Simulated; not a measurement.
```json
{"subject": "1T-HgBrI monolayer in a perpendicular field", "lattice_ang": [[4.1861, -0.0, -0.0], [-2.0931, 3.6253, -0.0], [0.0, 0.0, 21.3542]], "atoms": [["I", 0.6667, 0.3333, 0.4215], ["Hg", 0.0, 0.0, 0.5052], ["Br", 0.3333, 0.6667, 0.5785]], "method": "plane-wave DFT, PBE-D3(BJ), built-in PAW (and 1 further level or step)", "program": "unnamed code", "settings_of_one_run": "cutoff 420 eV, 18×18×1 k-mesh, smearing width 0.02585 eV, 1 layers, stack 1T-HgBrI monolayer", "cost": "4 runs, 86 s in all on 2 threads of AMD EPYC 9R45, shared host (the runs of this entry)", "notes": "The program’s warnings: xc potential rough in thin density. Semilocal functionals give gaps that are too small, and excitons are not included. Spin-orbit coupling is left out, which matters for the bands of elements this heavy.", "results": {"gap_without_field": "1.57 eV", "ionisation_energy_upper_face": "6.50 eV", "electron_affinity_upper_face": "4.92 eV", "step_between_the_vacuum_levels": "0.473 eV", "equivalent_conductor_thickness_atoms_held": "5.21 Å"}}
```

```json
{"subject": "1T-ZnBr2 monolayer in a perpendicular field", "lattice_ang": [[3.743, 0.0, -0.0], [-1.8715, 3.2415, -0.0], [0.0, 0.0, 20.9863]], "atoms": [["Br", 0.6667, 0.3333, 0.4289], ["Zn", 1.0, 0.0, 0.5], ["Br", 0.3333, 0.6667, 0.5711]], "method": "plane-wave DFT, PBE-D3(BJ), built-in PAW (and 1 further level or step)", "program": "unnamed code", "settings_of_one_run": "cutoff 420 eV, 18×18×1 k-mesh, smearing width 0.02585 eV, 1 layers, stack 1T-ZnBr2 monolayer", "cost": "4 runs, 32 s in all on 2 threads of AMD EPYC 9R45, shared host (the runs of this entry)", "notes": "The program’s warnings: xc potential rough in thin density. Semilocal functionals give gaps that are too small, and excitons are not included. Spin-orbit coupling is left out.", "results": {"gap_without_field": "3.47 eV", "ionisation_energy_upper_face": "6.97 eV", "electron_affinity_upper_face": "3.50 eV", "equivalent_conductor_thickness_atoms_held": "4.62 Å"}}
```

[Logs are printed without paths, hosts, clocks, repeated set-up lines and the standing remarks that a program may print on its own settings, such as how far it seeks lower states.]

[Hosts, paths, dates, database ids (printed as entryN), source tags and the programs' standing remarks are cut or masked in the printed files.]

[Maps of the electrostatic potential energy from the program leave out the sawtooth potential of an applied field or a dipole correction, so their vacuum need not be flat; planar profiles and work functions include it.]
